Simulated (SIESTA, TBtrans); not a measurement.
# Transport through 17 atomic layers of ZnSe(001), Se-terminated, between Pd(100) leads (relaxed at zero bias, lead layers held), part 2 of 2

Which level of theory is enough for the transmission of 17 atomic layers of ZnSe(001), Se-terminated, between Pd(100) leads (relaxed at zero bias, lead layers held)? The current runs along the third cell vector; the first and last atoms are layers of the leads.

SIESTA 5.4.2 and TBtrans 5.4.2; PBE, numerical atomic orbitals (DZP), PseudoDojo norm-conserving files converted to PSML; other levels are named step by step (the session's first sound run).

So far, conductance (G₀): step 5 (T(E) at 0 V, case PBE, DZP, periodic) 4.1e-4. Also open channels of the lead: step 5 3.16.

In doubt: a PseudoDojo file used here is known to give poor structures and forces (steps 6, 7), which bears on pressures, cells, forces and phonons.

## 6. Self-consistent junction, 0 V, case basis SZP

This step: PBE, numerical atomic orbitals (SZP), PseudoDojo norm-conserving files converted to PSML; periodic run of the junction (SIESTA 5.4.2).

Changed here: basis SZP. A smaller basis is cheaper as a rule and a larger one more complete; the conductance shows what that is worth. The electrode was run again at this level first.

File DEV.fdf:

```
SystemLabel DEV
NumberOfAtoms 43
NumberOfSpecies 3
%block ChemicalSpeciesLabel
  1 46 Pd
  2 34 Se
  3 30 Zn
%endblock ChemicalSpeciesLabel
LatticeConstant 1.0 Ang
%block LatticeVectors
  3.940000 0.000000 0.000000
  0.000000 3.940000 0.000000
  0.000000 0.000000 50.809237
%endblock LatticeVectors
AtomicCoordinatesFormat Ang
%block AtomicCoordinatesAndAtomicSpecies
  0.000000 0.000000 0.985000 1
  1.970000 1.970000 0.985000 1
  1.970000 0.000000 2.955000 1
  0.000000 1.970000 2.955000 1
  0.000000 0.000000 4.925000 1
  1.970000 1.970000 4.925000 1
  1.970000 0.000000 6.895000 1
  0.000000 1.970000 6.895000 1
  0.000000 -0.000000 8.884651 1
  1.970000 1.970000 8.826204 1
  1.970000 0.000000 10.752261 1
  0.000000 1.970000 10.913589 1
  0.000000 -0.000000 12.602854 2
  1.970000 -0.000000 14.121858 3
  1.970000 1.970000 15.592644 2
  -0.000000 1.970000 17.064402 3
  0.000000 -0.000000 18.531758 2
  1.970000 0.000000 20.003943 3
  1.970000 1.970000 21.476342 2
  -0.000000 1.970000 22.948955 3
  0.000000 -0.000000 24.422451 2
  1.970000 0.000000 25.894127 3
  1.970000 1.970000 27.367840 2
  0.000000 1.970000 28.838208 3
  -0.000000 0.000000 30.310212 2
  1.970000 0.000000 31.776483 3
  1.970000 1.970000 33.247411 2
  0.000000 1.970000 34.716547 3
  -0.000000 0.000000 36.233993 2
  1.970000 0.000000 37.924334 1
  -0.000000 1.970000 38.086547 1
  0.000000 0.000000 39.951969 1
  1.970000 1.970000 40.012404 1
  1.970000 0.000000 41.948988 1
  0.000000 1.970000 41.942825 1
  0.000000 0.000000 43.914237 1
  1.970000 1.970000 43.914237 1
  1.970000 0.000000 45.884237 1
  0.000000 1.970000 45.884237 1
  0.000000 0.000000 47.854237 1
  1.970000 1.970000 47.854237 1
  1.970000 0.000000 49.824237 1
  0.000000 1.970000 49.824237 1
%endblock AtomicCoordinatesAndAtomicSpecies
XC.Functional GGA
XC.Authors PBE
PAO.BasisSize SZP
PAO.EnergyShift 0.01 Ry
PAO.SplitNorm 0.15
Mesh.Cutoff 300 Ry
ElectronicTemperature 300 K
Spin non-polarized
MaxSCFIterations 200
SCF.MustConverge true
SCF.DM.Tolerance 0.0001
SCF.H.Tolerance 0.001 eV
SCF.Mixer.Method Pulay
SCF.Mixer.Weight 0.05
SCF.Mixer.History 10
WriteMullikenPop 1
%block kgrid.MonkhorstPack
  8 0 0 0.0
  0 8 0 0.0
  0 0 2 0.0
%endblock kgrid.MonkhorstPack
%block TS.Elecs
  Left
  Right
%endblock TS.Elecs
%block TS.Elec.Left
  HS ELEC.TSHS
  DM-init bulk
  chemical-potential Left
  semi-inf-direction -A3
  electrode-position 1
  bulk true
  Eta 0.0001 eV
  Out-of-core true
  tbt.Out-of-core false
%endblock TS.Elec.Left
%block TS.Elec.Right
  HS ELEC.TSHS
  DM-init bulk
  chemical-potential Right
  semi-inf-direction +A3
  electrode-position end -1
  bulk true
  Eta 0.0001 eV
  Out-of-core true
  tbt.Out-of-core false
%endblock TS.Elec.Right
%block TS.ChemPots
  Left
  Right
%endblock TS.ChemPots
%block TS.ChemPot.Left
  mu V/2
  contour.eq
    begin
      C-Left
      T-Left
    end
%endblock TS.ChemPot.Left
%block TS.Contour.C-Left
  part circle
  from -150.0 eV + V/2 to -10 kT + V/2
  points 40
  method g-legendre
%endblock TS.Contour.C-Left
%block TS.Contour.T-Left
  part tail
  from prev to inf
  points 10
  method g-fermi
%endblock TS.Contour.T-Left
%block TS.ChemPot.Right
  mu -V/2
  contour.eq
    begin
      C-Right
      T-Right
    end
%endblock TS.ChemPot.Right
%block TS.Contour.C-Right
  part circle
  from -150.0 eV - V/2 to -10 kT - V/2
  points 40
  method g-legendre
%endblock TS.Contour.C-Right
%block TS.Contour.T-Right
  part tail
  from prev to inf
  points 10
  method g-fermi
%endblock TS.Contour.T-Right
TS.Elecs.Neglect.Principal true
TS.Contours.Eq.Pole 2.5 eV
%block TS.Contours.nEq
  neq
%endblock TS.Contours.nEq
%block TS.Contour.nEq.neq
  part line
  from -|V|/2 - 5 kT to |V|/2 + 5 kT
  delta 0.02 eV
  method mid-rule
%endblock TS.Contour.nEq.neq
Diag.ParallelOverK true
SaveElectrostaticPotential true
DM.UseSaveDM true
SolutionMethod diagon
TS.HS.Save true
```

The run is started by

```
OMP_NUM_THREADS=1 mpirun -n 4 siesta DEV.fdf > szp.scf0.out
```

Wall time 16 min (4 MPI ranks of Arm Neoverse V2, shared host); peak memory 1.4 GiB.

This step gave:

```yaml
free_energy: -170993.7563 eV
fermi_energy: -3.894 eV
orbitals: 568
lead_step: -0.003263 eV
```

Counted from each run's Fermi level, the end layer's on-site energies lie 0.0033 eV from those of the bulk electrode, a small step on average. The largest force on an atom between the electrode layers is 0.30 eV/Å.

## 7. T(E) at 0 V, case basis SZP

This step: PBE, numerical atomic orbitals (SZP), PseudoDojo norm-conserving files converted to PSML; Hamiltonian of the periodic cell between leads' self-energies (TBtrans 5.4.2).

File TBT.fdf:

```
TS.Voltage 0 eV
TBT.HS DEV.TSHS
%block TBT.k
  14 0 0 0.0
  0 14 0 0.0
  0 0 1 0.0
%endblock TBT.k
%block TBT.Contour.line
  from -1.02 eV to 1.02 eV
  delta 0.04 eV
  method mid-rule
%endblock TBT.Contour.line
TBT.T.Bulk true
TBT.DOS.Gf true
TBT.T.Eig 0
TBT.Elecs.Eta 0.0001 eV
%include DEV.fdf
```

The run is started by

```
OMP_NUM_THREADS=1 mpirun -n 4 tbtrans TBT.fdf > szp.tbt0.out
```

Elapsed: 2.4 min, on 4 MPI ranks; peak memory 0.21 GiB.

Numbers from this step:

- transmission at the Fermi level: 4.01e-6
- open channels of the lead: 3.078
- conductance: 3.81e-6 G₀
- conductance per area: 1.90e9 S/m²

One spin. The transmission by energy, zero at the Fermi level:

energy (eV), transmission and a bar from the least value:
```
   -1.000    0.00003 ##############################
   -0.920    0.00002 ###################
   -0.800    0.00001 ##########
   -0.720    0.00001 ######
   -0.600    0.00001 ####
   -0.520    0.00001 ###
   -0.440    0.00000 ##
   -0.400    0.00001 ###
   -0.320    0.00001 ###
   -0.240    0.00000 ##
   -0.200    0.00001 ####
   -0.160    0.00000 ##
   -0.040    0.00000 #
    0.000    0.00000 ##
    0.040    0.00000 #
    0.120    0.00001 ######
    0.160    0.00000 #
    0.240    0.00000 
    0.320    0.00000 
    0.440    0.00001 ####
    0.520    0.00000 #
    0.600    0.00000 ##
    0.720    0.00001 ####
    0.800    0.00001 #####
    0.920    0.00001 #########
    1.000    0.00001 ############
```

The conductance is 3.8e-6 G0, 0.0092 times that of the case PBE, DZP, periodic. Per area that is a resistance of 526 Ω µm².

## 8. The ladder of levels

This step: transmission of one junction over levels of basis, functional and code, with cost (SIESTA post-processed).

The levels are set side by side. They share one geometry, unless a row names other leads, so they differ by the settings that each row names.

Times from shared hosts. Ladder, by row:

| level | program | T at E_F, sum over listed spins | conductance (G0) | r.m.s. of T(E) from the first row | core-minutes, all zero-bias steps |
| --- | --- | --- | --- | --- | --- |
| PBE, DZP, periodic | TBtrans | 3.87e-4 | 4.13e-4 | 0 | 214.5 |
| basis SZP | TBtrans | 4.01e-6 | 3.81e-6 | 0.006966 | 74.4 |

1e-10 stands for smaller values and for energies where a level's lead has no channel. Table of transmission by energy, zero at the Fermi level:

| energy (eV) | PBE, DZP, periodic | basis SZP |
| --- | --- | --- |
| -1.000 | 1.4e-4 | 2.6e-5 |
| -0.920 | 1.2e-4 | 1.8e-5 |
| -0.880 | 1.1e-4 | 1.5e-5 |
| -0.800 | 1.0e-4 | 1.1e-5 |
| -0.720 | 9.9e-5 | 7.7e-6 |
| -0.640 | 1.0e-4 | 5.6e-6 |
| -0.600 | 1.0e-4 | 5.5e-6 |
| -0.520 | 1.1e-4 | 5.2e-6 |
| -0.440 | 1.2e-4 | 4.4e-6 |
| -0.360 | 1.4e-4 | 5.3e-6 |
| -0.320 | 1.5e-4 | 5.1e-6 |
| -0.240 | 1.9e-4 | 4.5e-6 |
| -0.160 | 2.4e-4 | 4.3e-6 |
| -0.120 | 2.9e-4 | 4.3e-6 |
| -0.040 | 3.3e-4 | 3.7e-6 |
| 0.000 | 3.9e-4 | 4.0e-6 |
| 0.040 | 4.5e-4 | 3.4e-6 |
| 0.120 | 6.2e-4 | 7.5e-6 |
| 0.160 | 6.9e-4 | 3.5e-6 |
| 0.240 | 6.5e-4 | 2.7e-6 |
| 0.320 | 0.00105 | 2.7e-6 |
| 0.360 | 0.00151 | 2.6e-6 |
| 0.440 | 0.00324 | 5.8e-6 |
| 0.520 | 0.00538 | 3.9e-6 |
| 0.600 | 0.00540 | 4.3e-6 |
| 0.640 | 0.00530 | 4.7e-6 |
| 0.720 | 0.00753 | 5.6e-6 |
| 0.800 | 0.0185 | 6.8e-6 |
| 0.840 | 0.0231 | 7.6e-6 |
| 0.880 | 0.0207 | 8.5e-6 |
| 0.920 | 0.0171 | 9.6e-6 |
| 1.000 | 0.0163 | 1.2e-5 |

## 9. Summary of results

| Property | Result |
| --- | --- |
| conductance, PBE, DZP, periodic | 4.1e-4 G₀ |
| conductance, basis SZP | 3.8e-6 G₀ |
| largest force component left on a free atom in the relaxation shown, at its settings | 0.0788 eV/Å |

In words: The conductance is 4.1e-4 G0 by PBE, DZP, periodic and spans 3.8e-6 (basis SZP) to 4.1e-4 G0 (PBE, DZP, periodic) over the 2 levels of the ladder counted here; side tests aren't counted. So the choice decides the result. In the case PBE, DZP, periodic the junction passes 0.013 % of what the lead's channels allow, which is tunnelling. Among rungs that give a conductance the cost spans 74 to 214 core-minutes on shared hosts, where costs within about 30 % count as alike and the number of cycles enters too; no other level comes within 10 % of the conductance by PBE, DZP, periodic. In the case basis SZP T(E) doesn't run one way near the Fermi level; it lies from 3.4e-6 to 4.0e-6 within 0.08 eV. The transverse mesh and the energy step were not refined, so the conductance is not shown to be converged. The barrier is strained to the lead's lattice, with one termination and registry; semilocal functionals give it too small a gap. Of the session's 8 records, 1 is not shown: repeated electrode runs and relaxations, cycles of the same form as earlier ones, some side tests of settings, or summaries that rest on unsound runs.

[Logs are printed without paths, hosts, clocks, repeated set-up lines and the standing remarks that a program may print on its own settings, such as how far it seeks lower states.]

[Hosts, paths, dates, database ids (printed as entryN), source tags and the programs' standing remarks are cut or masked in the printed files.]
